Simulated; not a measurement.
# TiO2 (Imma): bands and screening cutoff converge together

Aim: vary empty bands and screening cutoff apart and together in G0W0 on TiO2 (Imma).

Calculated with an electronic-structure code; G0W0 on LDA, plane waves, PAW; PAW set soft_1.

### 1. Set-up

The structure is orthorhombic, space group Imma (No. 74). The conventional cell has a = 5.946 Å, b = 6.575 Å, c = 6.575 Å, α = 90.00°, β = 90.00°, γ = 90.00°. Nearest to Ti lie 6 O at 1.94 to 2.00 Å. Nearest to Ti lie 6 O at 1.96 to 2.00 Å. O has 3 Ti at 1.94 to 2.00 Å nearest. Nearest to O lie 3 Ti at 1.96 to 2.00 Å. Farther neighbours and most contacts between anions are not listed.

The cell and positions are those that the Materials Project relaxed with its own functionals (PBE, PBE+U or r2SCAN), kept fixed. This is not the form that TiO2 usually takes at ambient conditions.

### 2. 103 empty bands, screening to 50 eV

G0W0 replaces the xc potential by the self-energy, built once from these orbitals. Only a window of levels is corrected, while the sums run over the empty bands that the input names. This step takes PAW set soft_1 files.

input.yaml

```yaml
crystal:
  lattice:
    - [-2.97316, 3.287369, 3.287402]
    - [2.97316, -3.287369, 3.287402]
    - [2.97316, 3.287369, -3.287402]
  atoms:
    - { symbol: Ti, position: [0.504755, 0.754755, 0.75] }
    - { symbol: Ti, position: [0.495245, 0.245245, 0.25] }
    - { symbol: Ti, position: [0.0, 0.0, 0.5] }
    - { symbol: Ti, position: [0.0, 0.5, 0.0] }
    - { symbol: O, position: [0.304919, 0.30477, 0.499851] }
    - { symbol: O, position: [0.195484, 0.250383, 0.945101] }
    - { symbol: O, position: [0.304919, 0.805068, 0.000149] }
    - { symbol: O, position: [0.805282, 0.250383, 0.554899] }
    - { symbol: O, position: [0.194718, 0.749617, 0.445101] }
    - { symbol: O, position: [0.804516, 0.749617, 0.054899] }
    - { symbol: O, position: [0.695081, 0.194932, 0.999851] }
    - { symbol: O, position: [0.695081, 0.69523, 0.500149] }
kpoints:
  mp_grid: { grid: [4, 4, 4] }
hamiltonian:
  xc: lda
  pseudopotentials: { kind: paw, paw: { folder: soft_1 }, xc_functional: pbe }
scf:
  occupations: { method: fixed }
gw:
  n_empty_bands: 103
  ecut_chi: 50
  qp_bands: [v4, c4]
  qp_kpoints: band_edges
  screening: { model: contour_deformation }
```

Command:

```console
dft run input.yaml --threads 2 --pin off --max-ram 92160MiB --backend cuda --events-out ev --progress --plain --runs-dir out --devices 1 --max-vram 13GiB
```

Numbers of over 12 decimals in the logs are rounded to 6 here.

Output:

```text
GPUs: using 1 of 1 available (devices: 1).
Engine: dft, x86_64-unknown-linux-gnu
Pseudopotentials: kind: paw
Pseudopotential: Ti, paw, valence charge 12, recommended cutoff 420 eV (normal), soft_1/Ti.paw
Pseudopotential: O, paw, valence charge 6, recommended cutoff 420 eV (normal), soft_1/O.paw
Functional definition: SPW92
  exchange = slater_x
  correlation = pw_c
device memory: the entry about to start is reckoned to put 2.2 GiB on a device that reports 45.9 GiB free (of which the cap on the GPU budget leaves the run 13.0 GiB)
GPU FFT provider: cuFFT
GPU libraries: cuBLAS 13.8.2, cuFFT 12.4.0, cuSOLVER 12.3.4
Crystal: 12 atoms, lattice volume = 128.523 Å³
Basis set: ecut = 420 eV, 2497 PW (Γ)
Bands: 60, of which v1, the nominal top of the filled ones, is band 48 counted from 1 (47 counted from 0)
Symmetry: 8 space group operations
Space group: Imma (ITA 74), of the structure as read, at distance tolerance 5.0e-5 Å
k-points: 18 of 64
Non-local potential: Ti, projectors of the file, l = 0: 3, l = 1: 2, l = 2: 3, l = 3: 1
Non-local potential: O, projectors of the file, l = 0: 2, l = 1: 2, l = 2: 1
PAW form: soft (Blöchl's): semilocal exchange-correlation on the pseudo side does not see the compensation charge
PAW frozen core: Ti, regenerated for the run's functional, and the local potential with it (the file was generated under x = pbe(κ = 0.804, μ = 0.219515), c = pbe(β = 0.066725))
PAW frozen core: O, regenerated for the run's functional, and the local potential with it (the file was generated under x = pbe(κ = 0.804, μ = 0.219515), c = pbe(β = 0.066725))
PAW one-centre angular grid: Ti, 590 points (default); XC on 64 Gauss nodes
PAW one-centre angular grid: O, 110 points (default); XC on 64 Gauss nodes
Initial density: superposition of atomic densities (chi_scale 0.1, normalization cell, long waves kept (reshape's long-wave potential 0.00 eV rms))
Initial wavefunctions: pseudopotential atomic-orbital guess
GPU buffer pool allocated for 64000 grid points (all kernels)
GPU transforms: local potential and band sums: pruned to the plane-wave sphere, on 40×40×40
Functional: x = slater, c = lda
SCF iter   1: F=—  HF=-14260.882082 eV  |F-HF|=—  |Δ(HF+E_count)|=         —  Δρ=5.01e-2  dr2=2.94e0  ethr=3.10e-3  ⟨swp⟩=3.1  Hψ=3181  notcnv=0  defer=113
preconditioner: auto → Resta (q_TF=auto, 2.599 Å⁻¹)  ε∞=8.9  [insulator: Δε(μ)=1.805 eV  Ē_g=9.298 eV  n_scr=42 (ndim 8)  ℏωp=26.2 eV  f_vac=0.000  ε∞_Penn≈8.9]
SCF iter   2: F=—  HF=-14260.684251 eV  |F-HF|=—  |Δ(HF+E_count)|=   1.98e-1  Δρ=3.09e-2  dr2=9.99e-1  ethr=3.06e-3  ⟨swp⟩=3.0  Hψ=1909  notcnv=0  defer=112
SCF iter   3: F=—  HF=-14260.608751 eV  |F-HF|=—  |Δ(HF+E_count)|=   7.55e-2  Δρ=2.27e-2  dr2=6.99e-1  ethr=1.04e-3  ⟨swp⟩=2.0  Hψ=1495  notcnv=0  defer=130
SCF iter   4: F=—  HF=-14260.479971 eV  |F-HF|=—  |Δ(HF+E_count)|=   1.29e-1  Δρ=4.10e-3  dr2=2.04e-2  ethr=7.28e-4  ⟨swp⟩=2.0  Hψ=1630  notcnv=0  defer=118
SCF iter   5: F=—  HF=-14260.482254 eV  |F-HF|=—  |Δ(HF+E_count)|=   2.28e-3  Δρ=1.33e-3  dr2=2.98e-3  ethr=2.12e-5  ⟨swp⟩=2.0  Hψ=1350  notcnv=0  defer=173
SCF iter   6: F=—  HF=-14260.482177 eV  |F-HF|=—  |Δ(HF+E_count)|=   7.78e-5  Δρ=3.42e-4  dr2=1.40e-4  ethr=3.11e-6  ⟨swp⟩=2.0  Hψ=1441  notcnv=0  defer=173
SCF iter   7: F=—  HF=-14260.482203 eV  |F-HF|=—  |Δ(HF+E_count)|=   2.61e-5  Δρ=3.61e-4  dr2=1.80e-4  ethr=1.45e-7  ⟨swp⟩=2.0  Hψ=1601  notcnv=0  defer=177
SCF iter   8: F=—  HF=-14260.482174 eV  |F-HF|=—  |Δ(HF+E_count)|=   2.87e-5  Δρ=4.64e-5  dr2=2.42e-6  ethr=1.45e-7  ⟨swp⟩=2.0  Hψ=1439  notcnv=0  defer=107
SCF iter   9: F=—  HF=-14260.482174 eV  |F-HF|=—  |Δ(HF+E_count)|=   6.71e-8  Δρ=3.35e-5  dr2=1.27e-6  ethr=2.52e-9  ⟨swp⟩=2.0  Hψ=1660  notcnv=0  defer=101
SCF iter  10: F=-14260.482174 eV  HF=-14260.482174 eV  |F-HF|=2.11e-8  |Δ(HF+E_count)|=   2.46e-7  Δρ=5.45e-6  dr2=3.31e-8  ethr=1.04e-10  ⟨swp⟩=7.8  Hψ=3773  notcnv=0
[...]
k-point 2: bands = [... 44 lower, 7.0331, 7.0331, 7.6194, 7.6194, 10.3999, 10.3999, 10.7774, 10.7774, ... 8 higher]
  k-point 17: bands = [... 44 lower, 6.9856, 6.9882, 7.1823, 7.1864, 10.0299, 10.0382, 10.6492, 10.6512, ... 8 higher]
--- G₀W₀: contour deformation, 6 samples at zero and on the imaginary axis and 2 off it, 64 q-points, 103 empty bands' worth ---
  eigenvalues of the whole cell's RPA ε∞ on this k-mesh (on a slab, of 1 + 4πα/V) = 7.6122, 7.6276, 9.2059; static W/v taken at q = 0 is 0.123063
  bands read: the sum over 151 bands ends inside a degenerate multiplet in 2 slots, whose members it reads at an even weight; the widest, k=2: bands 151 to 152 (counted from 1) at 1/2 each
  gw.qp_kpoints: band_edges: 18 of 18 stored k-points solved, in 1 pass; an edge of the gap read off the rows below is read off those points alone
  `?` marks the rows in doubt; gw_qp.tsv's column doubts and the gw_qp event give each row's grounds
    ik  band        ε_KS         Σx   Σc(E_QP)       V_xc       Z   E_QP_lin       E_QP  E_QP is
     0    45      7.5749   -26.3119     4.8038   -21.7989  0.7269     7.8642     7.8657  root
     0    46      7.8051   -25.9419     4.7124   -21.5681  0.7234     8.1415     8.1436  root
     0    47      7.8067   -25.9474     4.7147   -21.5704  0.7235     8.1423     8.1444  root
     0    48      8.2406   -25.8502     4.8268   -21.3653  0.7133     8.5804     8.5826  root
     0    49      9.9999   -13.4009    -6.5525   -22.0281  0.7218    12.2041    12.0745  root ?
     0    50     10.2605   -13.3261    -6.2925   -21.5849  0.7226    12.3408    12.2268  root ?
     0    51     10.5525   -13.6377    -6.7618   -22.4035  0.7066    12.6854    12.5566  root ?
     0    52     10.6057   -13.7102    -6.8919   -22.6671  0.7082    12.8117    12.6708  root ?
     1    45      7.3480   -25.3488     4.5645   -21.1280  0.7162     7.6894     7.6918  root
     1    46      7.3961   -25.3960     4.4346   -21.3555  0.7208     7.7873     7.7902  root
     1    47      7.5038   -25.7946     4.9758   -21.0797  0.7127     7.7632     7.7647  root
     1    48      8.0317   -25.6431     4.8788   -21.0736  0.7116     8.3392     8.3411  root
     1    49     10.3631   -13.8664    -6.4611   -22.3659  0.7163    12.5274    12.4014  root ?
     1    50     10.4515   -13.5921    -6.4480   -21.9948  0.7126    12.5235    12.4062  root ?
     1    51     10.5057   -13.6043    -6.7367   -22.3635  0.7095    12.6574    12.5283  root ?
     1    52     10.6958   -13.9073    -6.4687   -22.3270  0.7087    12.7761    12.6468  root ?
     2    45      7.0331   -25.1656     4.7209   -20.7507  0.7076     7.3370     7.3391  root
     2    46      7.0331   -25.1656     4.7209   -20.7507  0.7076     7.3370     7.3391  root
     2    47      7.6194   -25.4840     4.9196   -20.8407  0.7092     7.8940     7.8956  root
     2    48      7.6194   -25.4840     4.9196   -20.8407  0.7092     7.8940     7.8956  root
     2    49     10.3999   -13.5579    -6.5314   -22.0795  0.7134    12.5100    12.3901  root ?
     2    50     10.3999   -13.5579    -6.5314   -22.0795  0.7134    12.5100    12.3901  root ?
     2    51     10.7774   -14.0062    -6.8453   -22.9153  0.7067    12.9905    12.8411  root ?
     2    52     10.7774   -14.0062    -6.8453   -22.9153  0.7067    12.9905    12.8411  root ?
     3    45      7.3511   -25.3577     4.5698   -21.1309  0.7162     7.6918     7.6941  root
     3    46      7.3958   -25.4025     4.4389   -21.3563  0.7208     7.7856     7.7884  root
[...]
3    49     10.3597   -13.8785    -6.4738   -22.3931  0.7161    12.5271    12.4004  root ?
     3    50     10.4480   -13.5749    -6.4586   -21.9891  0.7126    12.5208    12.4037  root ?
[...]
16    48      7.8167   -25.3000     4.9645   -20.5946  0.7091     8.0743     8.0758  root
[...]
16    52     10.8128   -13.9711    -6.9369   -22.9715  0.7048    13.0301    12.8763  root ?
    17    45      6.9856   -26.1174     5.0185   -21.3151  0.7188     7.2008     7.2018  root
    17    46      6.9882   -26.1190     5.0194   -21.3161  0.7187     7.2036     7.2046  root
    17    47      7.1823   -25.8631     4.8259   -21.3278  0.7221     7.4713     7.4730  root
    17    48      7.1864   -25.8675     4.8288   -21.3288  0.7222     7.4747     7.4764  root
    17    49     10.0299   -13.5427    -6.4090   -22.0065  0.7237    12.2086    12.0847  root ?
    17    50     10.0382   -13.5482    -6.4065   -22.0105  0.7238    12.2178    12.0940  root ?
    17    51     10.6492   -13.7198    -7.0702   -22.9007  0.7069    12.9091    12.7599  root ?
    17    52     10.6512   -13.7249    -7.0603   -22.8944  0.7071    12.9093    12.7604  root ?
[key lines of the parts left out:]
SCF converged after 10 iterations
Free energy (F): -14260.482174 eV
Fermi energy:    8.240641 eV
```

The job ended after 27 s (1 × NVIDIA H100 80GB HBM3 (shared by 6 runs) with 2 threads of AMD EPYC 7R13 (Zen 3), shared host; peak memory 1.2 GiB; 34 s of CPU time).

This step gave:

```yaml
bands_summed: 151
rpa_eps_infinity_on_this_mesh_eigenvalues: 7.612, 7.628, 9.206
plane_waves_in_the_screening_matrix: 103
q_points_in_the_mesh: 64
g0w0_gap_on_the_mesh: 3.437 eV
k_of_the_valence_top: 0, 0, 0
k_of_the_conduction_bottom: 0, -0.5, -0.5
starting_gap_on_the_mesh: 1.759 eV
z_at_the_valence_top: 0.7133
z_at_the_conduction_bottom: 0.7219
least_direct_g0w0_gap_on_the_computed_points: 3.492 eV
```

The gap on the mesh goes from 1.76 eV to 3.44 eV, a correction of +1.68 eV, though a band edge has moved to another state. The program marks an edge row as in doubt.

### 3. 536 empty bands, screening to 50 eV

Edit input.yaml of step 2 so:

```diff
@@ -26,3 +26,3 @@
 gw:
-  n_empty_bands: 103
+  n_empty_bands: 536
   ecut_chi: 50
```

Output:

```text
GPUs: using 1 of 1 available (devices: 1).
[...]
GPU FFT provider: cuFFT
GPU libraries: cuBLAS 13.8.2, cuFFT 12.4.0, cuSOLVER 12.3.4
Crystal: 12 atoms, lattice volume = 128.523 Å³
Basis set: ecut = 420 eV, 2497 PW (Γ)
Bands: 60, of which v1, the nominal top of the filled ones, is band 48 counted from 1 (47 counted from 0)
Symmetry: 8 space group operations
[...]
k-points: 18 of 64
[...]
17    48      7.1864   -25.8675     4.5875   -21.3288  0.7232     7.2351     7.2351  root
    17    49     10.0299   -13.5427    -6.7348   -22.0065  0.7248    11.8530    11.7588  root
    17    50     10.0382   -13.5482    -6.7326   -22.0105  0.7249    11.8621    11.7678  root
    17    51     10.6492   -13.7198    -7.3929   -22.9007  0.7084    12.5451    12.4373  root ?
    17    52     10.6512   -13.7249    -7.3831   -22.8944  0.7085    12.5454    12.4377  root ?
[key lines of the parts left out:]
SCF converged after 10 iterations
Free energy (F): -14260.482174 eV
Fermi energy:    8.240641 eV
```

It took 1.7 min on 1 × NVIDIA H100 80GB HBM3 (shared by 6 runs) with 2 threads; peak memory 1.9 GiB; 2.8 min of CPU time.

This step gave:

- bands summed: 584
- RPA ε∞ on this mesh (eigenvalues): 7.631, 7.647, 9.227
- plane waves in the screening matrix: 103
- G0W0 gap on the mesh: 3.357 eV
- k of the valence top: 0, 0, 0
- k of the conduction bottom: 0, -0.5, -0.5
- starting gap on the mesh: 1.759 eV
- least direct G0W0 gap on the computed points: 3.409 eV

Against the run with 4×4×4 mesh, 103 empty bands, screening to 50 eV, PAW set soft_1 files, the gap moves by −0.08 eV.

### 4. 291 empty bands, screening to 100 eV

Another rung: the empty bands reach about as high as the screening cutoff, so the two stay in balance.

Edit input.yaml of step 3 so:

```diff
@@ -26,4 +26,4 @@
 gw:
-  n_empty_bands: 536
-  ecut_chi: 50
+  n_empty_bands: 291
+  ecut_chi: 100
   qp_bands: [v4, c4]
```

Output:

```text
GPUs: using 1 of 1 available (devices: 1).
[...]
GPU FFT provider: cuFFT
GPU libraries: cuBLAS 13.8.2, cuFFT 12.4.0, cuSOLVER 12.3.4
Crystal: 12 atoms, lattice volume = 128.523 Å³
Basis set: ecut = 420 eV, 2497 PW (Γ)
Bands: 60, of which v1, the nominal top of the filled ones, is band 48 counted from 1 (47 counted from 0)
Symmetry: 8 space group operations
[...]
k-points: 18 of 64
[...]
0    52     10.6057   -13.7102    -7.3680   -22.6671  0.7010    12.2768    12.1947  root
[...]
17    49     10.0299   -13.5427    -6.8610   -22.0065  0.7175    11.7042    11.6327  root
    17    50     10.0382   -13.5482    -6.8585   -22.0105  0.7176    11.7135    11.6420  root
    17    51     10.6492   -13.7198    -7.5564   -22.9007  0.7000    12.3617    12.2737  root
    17    52     10.6512   -13.7249    -7.5461   -22.8944  0.7001    12.3624    12.2746  root
[key lines of the parts left out:]
SCF converged after 10 iterations
Free energy (F): -14260.482174 eV
Fermi energy:    8.240641 eV
```

Elapsed: 49 s, on 1 × NVIDIA H100 80GB HBM3 (shared by 6 runs) with 2 threads; peak memory 1.7 GiB.

The G0W0 gap on the mesh is 3.212 eV.

### 5. 1516 empty bands, screening to 100 eV

Edit input.yaml of step 4 so:

```diff
@@ -26,3 +26,3 @@
 gw:
-  n_empty_bands: 291
+  n_empty_bands: 1516
   ecut_chi: 100
```

Output:

```text
GPUs: using 1 of 1 available (devices: 1).
[...]
GPU FFT provider: cuFFT
GPU libraries: cuBLAS 13.8.2, cuFFT 12.4.0, cuSOLVER 12.3.4
Crystal: 12 atoms, lattice volume = 128.523 Å³
Basis set: ecut = 420 eV, 2497 PW (Γ)
Bands: 60, of which v1, the nominal top of the filled ones, is band 48 counted from 1 (47 counted from 0)
Symmetry: 8 space group operations
[...]
k-points: 18 of 64
[...]
0    52     10.6057   -13.7102    -7.5676   -22.6671  0.7010    12.0544    11.9951  root
[...]
17    49     10.0299   -13.5427    -7.0612   -22.0065  0.7174    11.4843    11.4325  root
    17    50     10.0382   -13.5482    -7.0589   -22.0105  0.7175    11.4935    11.4416  root
    17    51     10.6492   -13.7198    -7.7572   -22.9007  0.7000    12.1365    12.0729  root
    17    52     10.6512   -13.7249    -7.7470   -22.8944  0.7001    12.1371    12.0737  root
[key lines of the parts left out:]
SCF converged after 10 iterations
Free energy (F): -14260.482174 eV
Fermi energy:    8.240641 eV
```

It took 6.1 min on 1 × NVIDIA H100 80GB HBM3 (shared by 6 runs) with 2 threads; peak memory 4.6 GiB; 10 min of CPU time.

The G0W0 gap on the mesh is 3.182 eV.

### 6. 103 empty bands, screening to 150 eV

Edit input.yaml of step 5 so:

```diff
@@ -26,4 +26,4 @@
 gw:
-  n_empty_bands: 1516
-  ecut_chi: 100
+  n_empty_bands: 103
+  ecut_chi: 150
   qp_bands: [v4, c4]
```

Output:

```text
GPUs: using 1 of 1 available (devices: 1).
[...]
GPU FFT provider: cuFFT
GPU libraries: cuBLAS 13.8.2, cuFFT 12.4.0, cuSOLVER 12.3.4
Crystal: 12 atoms, lattice volume = 128.523 Å³
Basis set: ecut = 420 eV, 2497 PW (Γ)
Bands: 60, of which v1, the nominal top of the filled ones, is band 48 counted from 1 (47 counted from 0)
Symmetry: 8 space group operations
[...]
k-points: 18 of 64
[...]
17    48      7.1864   -25.8675     4.9290   -21.3288  0.7102     7.5736     7.5766  root
    17    49     10.0299   -13.5427    -6.4444   -22.0065  0.7142    12.1731    12.0494  root ?
    17    50     10.0382   -13.5482    -6.4417   -22.0105  0.7143    12.1824    12.0588  root ?
    17    51     10.6492   -13.7198    -7.1479   -22.9007  0.6955    12.8269    12.6822  root ?
    17    52     10.6512   -13.7249    -7.1377   -22.8944  0.6956    12.8275    12.6830  root ?
[key lines of the parts left out:]
SCF converged after 10 iterations
Free energy (F): -14260.482174 eV
Fermi energy:    8.240641 eV
```

Wall time 41 s (1 × NVIDIA H100 80GB HBM3 (shared by 6 runs) with 2 threads); peak memory 2 GiB.

The G0W0 gap on the mesh is 3.247 eV.

(Part 1 of 2 ends here.)

[Paths, hosts, dates, memory and timing lines, banners, echoed tables and standing remarks are left out of the program output.]

[Logs are printed without paths, hosts, clocks, repeated set-up lines and the standing remarks that a program may print on its own settings, such as how far it seeks lower states.]

[Runs of the session that timed out or met a known fault of the program may be left out.]

[Cells called generated may have been cut or substituted from an entry of the Crystallography Open Database or the Materials Project.]

[Hosts, paths, dates, database ids (printed as entryN), source tags and the programs' standing remarks are cut or masked in the printed files.]
